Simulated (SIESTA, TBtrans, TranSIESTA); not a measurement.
**two Mo(100) faces with their outer planes 2.6 Å apart: electron transport, first of a series**

Aim: the trend of the conductance over a series that starts from two Mo(100) faces with their outer planes 2.6 Å apart. The current runs along the third cell vector; the first and last atoms are layers of the leads.

Program: SIESTA 5.4.2, TranSIESTA 5.4.2 and TBtrans 5.4.2. Level of theory: PBE, numerical atomic orbitals (SZP), PseudoDojo norm-conserving files converted to PSML; Green functions with half-infinite leads, in the first sound run; inputs show where later runs differ. Results are calculated unless marked as measured.

This is a report of a sequence of runs, with most program output left out.

### Step 1. The starting structure

The cell holds 12 atoms: 12 Mo. Its edges and angles: a = 3.160 Å, b = 3.160 Å, c = 19.980 Å, α = 90.0°, β = 90.0°, γ = 90.0°. Regions: left electrode layer, 4 atoms (4 Mo); scattering region, 4 atoms (4 Mo); right electrode layer, 4 atoms (4 Mo). The structure's axis is c.

As a file:

```xyz
12
Lattice="3.1600 0.0000 0.0000 0.0000 3.1600 0.0000 0.0000 0.0000 19.9800" Properties=species:S:1:pos:R:3 pbc="T T T"
Mo    0.0000    0.0000    0.7900
Mo    1.5800    1.5800    2.3700
Mo    0.0000    0.0000    3.9500
Mo    1.5800    1.5800    5.5300
Mo    0.0000    0.0000    7.1100
Mo    1.5800    1.5800    8.6900
Mo    0.0000    0.0000   11.2900
Mo    1.5800    1.5800   12.8700
Mo    0.0000    0.0000   14.4500
Mo    1.5800    1.5800   16.0300
Mo    0.0000    0.0000   17.6100
Mo    1.5800    1.5800   19.1900
```

### Step 2. Bulk run of the lead

The half-infinite leads enter through self-energies, which come from the Hamiltonian of one bulk principal layer. This run also gives the lead's Fermi level, to which the junction is matched.

Input file ELEC.fdf:

```
SystemLabel ELEC
NumberOfAtoms 4
NumberOfSpecies 1
%block ChemicalSpeciesLabel
  1 42 Mo
%endblock ChemicalSpeciesLabel
LatticeConstant 1.0 Ang
%block LatticeVectors
  3.160000 0.000000 0.000000
  0.000000 3.160000 0.000000
  0.000000 0.000000 6.320000
%endblock LatticeVectors
AtomicCoordinatesFormat Ang
%block AtomicCoordinatesAndAtomicSpecies
  0.000000 0.000000 0.790000 1
  1.580000 1.580000 2.370000 1
  0.000000 0.000000 3.950000 1
  1.580000 1.580000 5.530000 1
%endblock AtomicCoordinatesAndAtomicSpecies
XC.Functional GGA
XC.Authors PBE
PAO.BasisSize SZP
PAO.EnergyShift 0.01 Ry
PAO.SplitNorm 0.15
Mesh.Cutoff 300 Ry
ElectronicTemperature 300 K
Spin non-polarized
MaxSCFIterations 200
SCF.MustConverge true
SCF.DM.Tolerance 0.0001
SCF.H.Tolerance 0.001 eV
SCF.Mixer.Method Pulay
SCF.Mixer.Weight 0.05
SCF.Mixer.History 10
WriteMullikenPop 1
%block kgrid.MonkhorstPack
  8 0 0 0.0
  0 8 0 0.0
  0 0 16 0.0
%endblock kgrid.MonkhorstPack
Diag.ParallelOverK true
TS.HS.Save true
TS.DE.Save true
```

Launch:

```console
$ OMP_NUM_THREADS=1 mpirun -n 4 siesta ELEC.fdf > s0.lead.out
```

Wall time 16 s (4 MPI ranks of Intel Xeon at 2.70GHz, shared host); peak memory 0.73 GiB.

Numbers from this step:

| Quantity | Value |
| --- | --- |
| free energy | -7645.5267 eV |
| Fermi energy | -3.398 eV |
| orbitals | 52 |
| largest coupling past the next principal layer | 4.31e-7 eV |

SIESTA lists orbital radii in bohr. The longest on the lead's atoms, 7.78 bohr, is 4.12 Å, so two such orbitals overlap up to 8.23 Å; the nearest atoms of layers two apart are 8.21 Å apart. The projectors of the pseudopotentials let the Hamiltonian reach a little farther than the overlap.

A principal layer may touch only the next one. The stored Hamiltonian's elements past the next layer are 4.3e-7 eV at most, small enough to leave out.

### Step 3. The junction at zero bias, case gap 2.6 Å

This step: PBE, numerical atomic orbitals (SZP), PseudoDojo norm-conserving files converted to PSML; open system by non-equilibrium Green functions (TranSIESTA 5.4.2).

Now the junction itself. A periodic cycle gives a start, then the density is found from Green functions with open boundaries, summed on a complex contour that starts below the deepest valence shell.

Input file DEV.fdf:

```
SystemLabel DEV
NumberOfAtoms 12
NumberOfSpecies 1
%block ChemicalSpeciesLabel
  1 42 Mo
%endblock ChemicalSpeciesLabel
LatticeConstant 1.0 Ang
%block LatticeVectors
  3.160000 0.000000 0.000000
  0.000000 3.160000 0.000000
  0.000000 0.000000 19.980000
%endblock LatticeVectors
AtomicCoordinatesFormat Ang
%block AtomicCoordinatesAndAtomicSpecies
  0.000000 0.000000 0.790000 1
  1.580000 1.580000 2.370000 1
  0.000000 0.000000 3.950000 1
  1.580000 1.580000 5.530000 1
  0.000000 0.000000 7.110000 1
  1.580000 1.580000 8.690000 1
  0.000000 0.000000 11.290000 1
  1.580000 1.580000 12.870000 1
  0.000000 0.000000 14.450000 1
  1.580000 1.580000 16.030000 1
  0.000000 0.000000 17.610000 1
  1.580000 1.580000 19.190000 1
%endblock AtomicCoordinatesAndAtomicSpecies
XC.Functional GGA
XC.Authors PBE
PAO.BasisSize SZP
PAO.EnergyShift 0.01 Ry
PAO.SplitNorm 0.15
Mesh.Cutoff 300 Ry
ElectronicTemperature 300 K
Spin non-polarized
MaxSCFIterations 200
SCF.MustConverge true
SCF.DM.Tolerance 0.002
SCF.H.Tolerance 0.03 eV
TS.SCF.DM.Tolerance 0.0001
TS.SCF.H.Tolerance 2.205e-04 Ry
SCF.Mixer.Method Pulay
SCF.Mixer.Weight 0.05
SCF.Mixer.History 10
WriteMullikenPop 1
%block kgrid.MonkhorstPack
  8 0 0 0.0
  0 8 0 0.0
  0 0 3 0.0
%endblock kgrid.MonkhorstPack
%block TS.Elecs
  Left
  Right
%endblock TS.Elecs
%block TS.Elec.Left
  HS ELEC.TSHS
  DM-init bulk
  chemical-potential Left
  semi-inf-direction -A3
  electrode-position 1
  bulk true
  Eta 0.0001 eV
  Out-of-core true
  tbt.Out-of-core false
%endblock TS.Elec.Left
%block TS.Elec.Right
  HS ELEC.TSHS
  DM-init bulk
  chemical-potential Right
  semi-inf-direction +A3
  electrode-position end -1
  bulk true
  Eta 0.0001 eV
  Out-of-core true
  tbt.Out-of-core false
%endblock TS.Elec.Right
%block TS.ChemPots
  Left
  Right
%endblock TS.ChemPots
%block TS.ChemPot.Left
  mu V/2
  contour.eq
    begin
      C-Left
      T-Left
    end
%endblock TS.ChemPot.Left
%block TS.Contour.C-Left
  part circle
  from -80.0 eV + V/2 to -10 kT + V/2
  points 40
  method g-legendre
%endblock TS.Contour.C-Left
%block TS.Contour.T-Left
  part tail
  from prev to inf
  points 10
  method g-fermi
%endblock TS.Contour.T-Left
%block TS.ChemPot.Right
  mu -V/2
  contour.eq
    begin
      C-Right
      T-Right
    end
%endblock TS.ChemPot.Right
%block TS.Contour.C-Right
  part circle
  from -80.0 eV - V/2 to -10 kT - V/2
  points 40
  method g-legendre
%endblock TS.Contour.C-Right
%block TS.Contour.T-Right
  part tail
  from prev to inf
  points 10
  method g-fermi
%endblock TS.Contour.T-Right
TS.Elecs.Neglect.Principal true
TS.Contours.Eq.Pole 2.5 eV
%block TS.Contours.nEq
  neq
%endblock TS.Contours.nEq
%block TS.Contour.nEq.neq
  part line
  from -|V|/2 - 5 kT to |V|/2 + 5 kT
  delta 0.02 eV
  method mid-rule
%endblock TS.Contour.nEq.neq
Diag.ParallelOverK true
SaveElectrostaticPotential true
DM.UseSaveDM true
SolutionMethod transiesta
TS.Voltage 0 eV
TS.SCF.dQ.Converge false
TS.Contours.nEq.Eta 0.005 eV
```

Launch:

```console
$ OMP_NUM_THREADS=1 mpirun -n 4 siesta DEV.fdf > s0.scf0.out
```

The job ended after 1.8 min (4 MPI ranks; peak memory 0.9 GiB).

Numbers from this step:

```
orbitals                         : 156
excess charge of the open region : -5.14e-4 e
```

The open region is not held to a fixed charge; it ends 5.1e-4 electron under neutrality, which is small. The largest force on an atom between the electrode layers and over 3 Å from them is 1.5 eV/Å, so this geometry lies well off its minimum at this level.

### Step 4. Transmission at zero bias, case gap 2.6 Å

This step: PBE, numerical atomic orbitals (SZP), PseudoDojo norm-conserving files converted to PSML; open system by non-equilibrium Green functions (TBtrans 5.4.2).

T(E) comes from the Green function of the saved Hamiltonian with both leads attached, energy by energy.

Input file TBT.fdf:

```
TS.Voltage 0 eV
%block TBT.k
  16 0 0 0.0
  0 16 0 0.0
  0 0 1 0.0
%endblock TBT.k
%block TBT.Contour.line
  from -1.02 eV to 1.02 eV
  delta 0.04 eV
  method mid-rule
%endblock TBT.Contour.line
TBT.T.Bulk true
TBT.DOS.Gf true
TBT.T.Eig 0
TBT.Elecs.Eta 0.0001 eV
%include DEV.fdf
```

Launch:

```console
$ OMP_NUM_THREADS=1 mpirun -n 4 tbtrans TBT.fdf > s0.tbt0.out
```

Wall time 34 s (4 MPI ranks); peak memory 0.19 GiB.

This step gave:

| Quantity | Value |
| --- | --- |
| transmission at the Fermi level | 0.5767 |
| open channels of the lead | 1.695 |
| conductance | 0.5735 G₀ |
| conductance per area | 4.45e14 S/m² |

One spin. The transmission by energy, zero at the Fermi level:

energy (eV), transmission and a bar from the least value:
```
   -1.000      0.618 ######################
   -0.920      0.587 ##############
   -0.880      0.618 ######################
   -0.800      0.643 ############################
   -0.720      0.581 #############
   -0.640      0.616 #####################
   -0.600      0.607 ###################
   -0.520      0.595 ################
   -0.440      0.652 ##############################
   -0.360      0.616 #####################
   -0.320      0.596 ################
   -0.240      0.544 ####
   -0.160      0.540 ###
   -0.120      0.556 #######
   -0.040      0.578 ############
    0.000      0.577 ############
    0.040      0.567 #########
    0.120      0.583 #############
    0.160      0.565 #########
    0.240      0.576 ############
    0.320      0.528 
    0.360      0.538 ##
    0.440      0.593 ################
    0.520      0.559 #######
    0.600      0.548 #####
    0.640      0.550 #####
    0.720      0.566 #########
    0.800      0.582 #############
    0.880      0.648 #############################
    0.920      0.640 ###########################
    1.000      0.616 #####################
```

At the mean Fermi level; k in fractions of b1, b2. Transmission by k, the first 40 of 130 rows:

| k1 | k2 | weight | t |
| --- | --- | --- | --- |
| -0.4375 | 0 | 0.007812 | 1.482 |
| -0.375 | 0 | 0.007812 | 1.588 |
| -0.3125 | 0 | 0.007812 | 0.194 |
| -0.25 | 0 | 0.007812 | 0.2081 |
| -0.1875 | 0 | 0.007812 | 0.2542 |
| -0.125 | 0 | 0.007812 | 1.362 |
| -0.0625 | 0 | 0.007812 | 1.386 |
| 0 | 0 | 0.003906 | 0.9348 |
| 0.5 | 0 | 0.003906 | 1.534 |
| -0.4375 | 0.0625 | 0.007812 | 1.458 |
| -0.375 | 0.0625 | 0.007812 | 1.485 |
| -0.3125 | 0.0625 | 0.007812 | 0.2516 |
| -0.25 | 0.0625 | 0.007812 | 0.2838 |
| -0.1875 | 0.0625 | 0.007812 | 0.3044 |
| -0.125 | 0.0625 | 0.007812 | 1.268 |
| -0.0625 | 0.0625 | 0.007812 | 1.32 |
| 0 | 0.0625 | 0.007812 | 1.386 |
| 0.0625 | 0.0625 | 0.007812 | 1.32 |
| 0.125 | 0.0625 | 0.007812 | 1.268 |
| 0.1875 | 0.0625 | 0.007812 | 0.3044 |
| 0.25 | 0.0625 | 0.007812 | 0.2838 |
| 0.3125 | 0.0625 | 0.007812 | 0.2516 |
| 0.375 | 0.0625 | 0.007812 | 1.485 |
| 0.4375 | 0.0625 | 0.007812 | 1.458 |
| 0.5 | 0.0625 | 0.007812 | 1.503 |
| -0.4375 | 0.125 | 0.007812 | 2.379 |
| -0.375 | 0.125 | 0.007812 | 0.8287 |
| -0.3125 | 0.125 | 0.007812 | 5.89e-7 |
| -0.25 | 0.125 | 0.007812 | 0.3525 |
| -0.1875 | 0.125 | 0.007812 | 0.4351 |
| -0.125 | 0.125 | 0.007812 | 0.8792 |
| -0.0625 | 0.125 | 0.007812 | 1.268 |
| 0 | 0.125 | 0.007812 | 1.362 |
| 0.0625 | 0.125 | 0.007812 | 1.268 |
| 0.125 | 0.125 | 0.007812 | 0.8792 |
| 0.1875 | 0.125 | 0.007812 | 0.4351 |
| 0.25 | 0.125 | 0.007812 | 0.3525 |
| 0.3125 | 0.125 | 0.007812 | 5.89e-7 |
| 0.375 | 0.125 | 0.007812 | 0.8287 |
| 0.4375 | 0.125 | 0.007812 | 2.379 |

Mulliken DOS an atom, one spin over height of the atomic layer and energy from the Fermi level.

Ten even steps from '0' (0.2 states/eV) to '9' (14.1 states/eV), each cell a mean:
```
0000
0000
0000
0000
0000
0000
0000
0000
0000
0000
0000
0000
0000
0000
0000
0000
0000
0000
0000
0000
5995
2442
```
Columns: height of the atomic layer (Å) from 7.11 to 12.9 (not evenly spaced); rows upwards: energy from the Fermi level (eV) from -1 to 1.

One spin. Open channels of the lead against energy, zero at the Fermi level:

| energy (eV) | open channels of the lead |
| --- | --- |
| -1.000 | 1.82 |
| -0.920 | 1.79 |
| -0.800 | 1.76 |
| -0.720 | 1.66 |
| -0.600 | 1.63 |
| -0.520 | 1.59 |
| -0.440 | 1.59 |
| -0.320 | 1.57 |
| -0.240 | 1.57 |
| -0.160 | 1.61 |
| -0.040 | 1.68 |
| 0.000 | 1.69 |
| 0.040 | 1.73 |
| 0.160 | 1.71 |
| 0.240 | 1.91 |
| 0.320 | 1.99 |
| 0.440 | 2.35 |
| 0.520 | 2.38 |
| 0.600 | 2.40 |
| 0.720 | 2.51 |
| 0.800 | 2.55 |
| 0.920 | 2.94 |
| 1.000 | 2.90 |

The conductance is 0.573 G0. By hand: With G0 = 2e²/h = 77.48 µS, G = 0.573 × 77.48 µS = 44.4 µS, a resistance of 22.5 kΩ a cell. Per area that is a resistance of 0.00225 Ω µm², or 1.49 fΩ m² once the contact resistance of the lead's 1.695 channels (thermal mean) is taken off.

### Step 5. The junction at zero bias, case gap 3.1 Å

This step: PBE, numerical atomic orbitals (SZP), PseudoDojo norm-conserving files converted to PSML; open system by non-equilibrium Green functions (TranSIESTA 5.4.2).

Changed here: gap 3.1 Å.

DEV.fdf: that of step 3 with these lines changed.

```diff
@@ -10,3 +10,3 @@
   0.000000 3.160000 0.000000
-  0.000000 0.000000 19.980000
+  0.000000 0.000000 20.480000
 %endblock LatticeVectors
@@ -20,8 +20,8 @@
   1.580000 1.580000 8.690000 1
-  0.000000 0.000000 11.290000 1
-  1.580000 1.580000 12.870000 1
-  0.000000 0.000000 14.450000 1
-  1.580000 1.580000 16.030000 1
-  0.000000 0.000000 17.610000 1
-  1.580000 1.580000 19.190000 1
+  0.000000 0.000000 11.790000 1
+  1.580000 1.580000 13.370000 1
+  0.000000 0.000000 14.950000 1
+  1.580000 1.580000 16.530000 1
+  0.000000 0.000000 18.110000 1
+  1.580000 1.580000 19.690000 1
 %endblock AtomicCoordinatesAndAtomicSpecies
```

Launch:

```console
$ OMP_NUM_THREADS=1 mpirun -n 4 siesta DEV.fdf > s1.scf0.out
```

It took 69 s on 4 MPI ranks; peak memory 0.89 GiB.

The open region is not held to a fixed charge; it ends 8.9e-4 electron over neutrality, which is small.

### Step 6. Transmission at zero bias, case gap 3.1 Å

This step: PBE, numerical atomic orbitals (SZP), PseudoDojo norm-conserving files converted to PSML; open system by non-equilibrium Green functions (TBtrans 5.4.2).

TBT.fdf is that of step 4.

Launch:

```console
$ OMP_NUM_THREADS=1 mpirun -n 4 tbtrans TBT.fdf > s1.tbt0.out
```

Elapsed: 29 s, on 4 MPI ranks; peak memory 0.19 GiB.

One spin. Transmission against energy, zero at the Fermi level:

| energy (eV) | transmission |
| --- | --- |
| -1.000 | 0.345 |
| -0.920 | 0.325 |
| -0.800 | 0.389 |
| -0.720 | 0.419 |
| -0.600 | 0.485 |
| -0.520 | 0.347 |
| -0.440 | 0.457 |
| -0.320 | 0.397 |
| -0.240 | 0.347 |
| -0.160 | 0.357 |
| -0.040 | 0.399 |
| 0.000 | 0.409 |
| 0.040 | 0.411 |
| 0.160 | 0.424 |
| 0.240 | 0.365 |
| 0.320 | 0.380 |
| 0.440 | 0.415 |
| 0.520 | 0.432 |
| 0.600 | 0.428 |
| 0.720 | 0.413 |
| 0.800 | 0.404 |
| 0.920 | 0.434 |
| 1.000 | 0.460 |

The conductance is 0.405 G0, 29 % under that of the case gap 2.6 Å. Per area that is a resistance of 0.00318 Ω µm², or 2.42 fΩ m² once the contact resistance of the lead's 1.695 channels (thermal mean) is taken off.

### Step 7. Self-consistent junction, 0 V, case gap 3.6 Å

This step: PBE, numerical atomic orbitals (SZP), PseudoDojo norm-conserving files converted to PSML; open system by non-equilibrium Green functions (TranSIESTA 5.4.2).

Changed here: gap 3.6 Å.

DEV.fdf: that of step 5 with these lines changed.

```diff
@@ -10,3 +10,3 @@
   0.000000 3.160000 0.000000
-  0.000000 0.000000 20.480000
+  0.000000 0.000000 20.980000
 %endblock LatticeVectors
@@ -20,8 +20,8 @@
   1.580000 1.580000 8.690000 1
-  0.000000 0.000000 11.790000 1
-  1.580000 1.580000 13.370000 1
-  0.000000 0.000000 14.950000 1
-  1.580000 1.580000 16.530000 1
-  0.000000 0.000000 18.110000 1
-  1.580000 1.580000 19.690000 1
+  0.000000 0.000000 12.290000 1
+  1.580000 1.580000 13.870000 1
+  0.000000 0.000000 15.450000 1
+  1.580000 1.580000 17.030000 1
+  0.000000 0.000000 18.610000 1
+  1.580000 1.580000 20.190000 1
 %endblock AtomicCoordinatesAndAtomicSpecies
```

Launch:

```console
$ OMP_NUM_THREADS=1 mpirun -n 4 siesta DEV.fdf > s2.scf0.out
```

The job ended after 1.7 min (4 MPI ranks; peak memory 0.91 GiB).

The open region is not held to a fixed charge; it ends 0.0018 electron over neutrality, which is small.

### Step 8. T(E) at 0 V, case gap 3.6 Å

This step: PBE, numerical atomic orbitals (SZP), PseudoDojo norm-conserving files converted to PSML; open system by non-equilibrium Green functions (TBtrans 5.4.2).

TBT.fdf is that of step 6.

Launch:

```console
$ OMP_NUM_THREADS=1 mpirun -n 4 tbtrans TBT.fdf > s2.tbt0.out
```

Run time: 37 s. Hardware: 4 MPI ranks; peak memory 0.23 GiB.

One spin. Table of transmission by energy, zero at the Fermi level:

| energy (eV) | transmission |
| --- | --- |
| -1.000 | 0.210 |
| -0.960 | 0.214 |
| -0.880 | 0.211 |
| -0.840 | 0.254 |
| -0.800 | 0.249 |
| -0.720 | 0.243 |
| -0.680 | 0.268 |
| -0.640 | 0.265 |
| -0.600 | 0.290 |
| -0.560 | 0.242 |
| -0.520 | 0.259 |
| -0.480 | 0.330 |
| -0.440 | 0.309 |
| -0.400 | 0.292 |
| -0.360 | 0.286 |
| -0.280 | 0.279 |
| -0.240 | 0.265 |
| -0.200 | 0.277 |
| -0.120 | 0.273 |
| -0.080 | 0.295 |
| -0.040 | 0.289 |
| 0.000 | 0.326 |
| 0.040 | 0.338 |
| 0.080 | 0.324 |
| 0.120 | 0.323 |
| 0.200 | 0.280 |
| 0.240 | 0.274 |
| 0.280 | 0.287 |
| 0.360 | 0.323 |
| 0.400 | 0.319 |
| 0.440 | 0.349 |
| 0.520 | 0.378 |
| 0.560 | 0.398 |
| 0.640 | 0.379 |
| 0.680 | 0.349 |
| 0.720 | 0.343 |
| 0.800 | 0.336 |
| 0.840 | 0.321 |
| 0.880 | 0.340 |
| 0.960 | 0.375 |
| 1.000 | 0.383 |

The conductance is 0.316 G0, 0.55 times that of the case gap 2.6 Å. Per area that is a resistance of 0.00407 Ω µm², or 3.31 fΩ m² once the contact resistance of the lead's 1.695 channels (thermal mean) is taken off.

### Step 9. Self-consistent junction, 0 V, case gap 4.1 Å

This step: PBE, numerical atomic orbitals (SZP), PseudoDojo norm-conserving files converted to PSML; open system by non-equilibrium Green functions (TranSIESTA 5.4.2).

Changed here: gap 4.1 Å.

DEV.fdf: that of step 7 with these lines changed.

```diff
@@ -10,3 +10,3 @@
   0.000000 3.160000 0.000000
-  0.000000 0.000000 20.980000
+  0.000000 0.000000 21.480000
 %endblock LatticeVectors
@@ -20,8 +20,8 @@
   1.580000 1.580000 8.690000 1
-  0.000000 0.000000 12.290000 1
-  1.580000 1.580000 13.870000 1
-  0.000000 0.000000 15.450000 1
-  1.580000 1.580000 17.030000 1
-  0.000000 0.000000 18.610000 1
-  1.580000 1.580000 20.190000 1
+  0.000000 0.000000 12.790000 1
+  1.580000 1.580000 14.370000 1
+  0.000000 0.000000 15.950000 1
+  1.580000 1.580000 17.530000 1
+  0.000000 0.000000 19.110000 1
+  1.580000 1.580000 20.690000 1
 %endblock AtomicCoordinatesAndAtomicSpecies
```

Launch:

```console
$ OMP_NUM_THREADS=1 mpirun -n 4 siesta DEV.fdf > s3.scf0.out
```

Run time: 1.9 min. Hardware: 4 MPI ranks; peak memory 0.91 GiB.

The open region is not held to a fixed charge; it ends 0.0019 electron over neutrality, which is small.

### Step 10. Transmission at zero bias, case gap 4.1 Å

This step: PBE, numerical atomic orbitals (SZP), PseudoDojo norm-conserving files converted to PSML; open system by non-equilibrium Green functions (TBtrans 5.4.2).

TBT.fdf is that of step 8.

Launch:

```console
$ OMP_NUM_THREADS=1 mpirun -n 4 tbtrans TBT.fdf > s3.tbt0.out
```

Wall time 39 s (4 MPI ranks); peak memory 0.19 GiB.

One spin. The transmission by energy, zero at the Fermi level:

| energy (eV) | transmission |
| --- | --- |
| -1.000 | 0.117 |
| -0.920 | 0.130 |
| -0.880 | 0.154 |
| -0.800 | 0.190 |
| -0.720 | 0.170 |
| -0.640 | 0.172 |
| -0.600 | 0.195 |
| -0.520 | 0.175 |
| -0.440 | 0.256 |
| -0.360 | 0.225 |
| -0.320 | 0.235 |
| -0.240 | 0.230 |
| -0.160 | 0.239 |
| -0.120 | 0.226 |
| -0.040 | 0.229 |
| 0.000 | 0.262 |
| 0.040 | 0.271 |
| 0.120 | 0.241 |
| 0.160 | 0.221 |
| 0.240 | 0.217 |
| 0.280 | 0.245 |
| 0.320 | 0.206 |
| 0.360 | 0.241 |
| 0.440 | 0.301 |
| 0.520 | 0.323 |
| 0.600 | 0.339 |
| 0.640 | 0.322 |
| 0.720 | 0.304 |
| 0.800 | 0.297 |
| 0.880 | 0.321 |
| 0.920 | 0.336 |
| 1.000 | 0.356 |

The conductance is 0.251 G0, 0.44 times that of the case gap 2.6 Å. Per area that is a resistance of 0.00513 Ω µm², or 4.37 fΩ m² once the contact resistance of the lead's 1.695 channels (thermal mean) is taken off.

### Step 11. Self-consistent junction, 0 V, case gap 4.6 Å

This step: PBE, numerical atomic orbitals (SZP), PseudoDojo norm-conserving files converted to PSML; open system by non-equilibrium Green functions (TranSIESTA 5.4.2).

Changed here: gap 4.6 Å.

DEV.fdf: that of step 9 with these lines changed.

```diff
@@ -10,3 +10,3 @@
   0.000000 3.160000 0.000000
-  0.000000 0.000000 21.480000
+  0.000000 0.000000 21.980000
 %endblock LatticeVectors
@@ -20,8 +20,8 @@
   1.580000 1.580000 8.690000 1
-  0.000000 0.000000 12.790000 1
-  1.580000 1.580000 14.370000 1
-  0.000000 0.000000 15.950000 1
-  1.580000 1.580000 17.530000 1
-  0.000000 0.000000 19.110000 1
-  1.580000 1.580000 20.690000 1
+  0.000000 0.000000 13.290000 1
+  1.580000 1.580000 14.870000 1
+  0.000000 0.000000 16.450000 1
+  1.580000 1.580000 18.030000 1
+  0.000000 0.000000 19.610000 1
+  1.580000 1.580000 21.190000 1
 %endblock AtomicCoordinatesAndAtomicSpecies
```

Launch:

```console
$ OMP_NUM_THREADS=1 mpirun -n 4 siesta DEV.fdf > s4.scf0.out
```

It took 83 s on 4 MPI ranks; peak memory 0.9 GiB.

The open region is not held to a fixed charge; it ends 0.0019 electron over neutrality, which is small.

(Part 1 of 2 ends here.)

[Logs are printed without paths, hosts, clocks, repeated set-up lines and the standing remarks that a program may print on its own settings, such as how far it seeks lower states.]

[Hosts, paths, dates, database ids (printed as entryN), source tags and the programs' standing remarks are cut or masked in the printed files.]
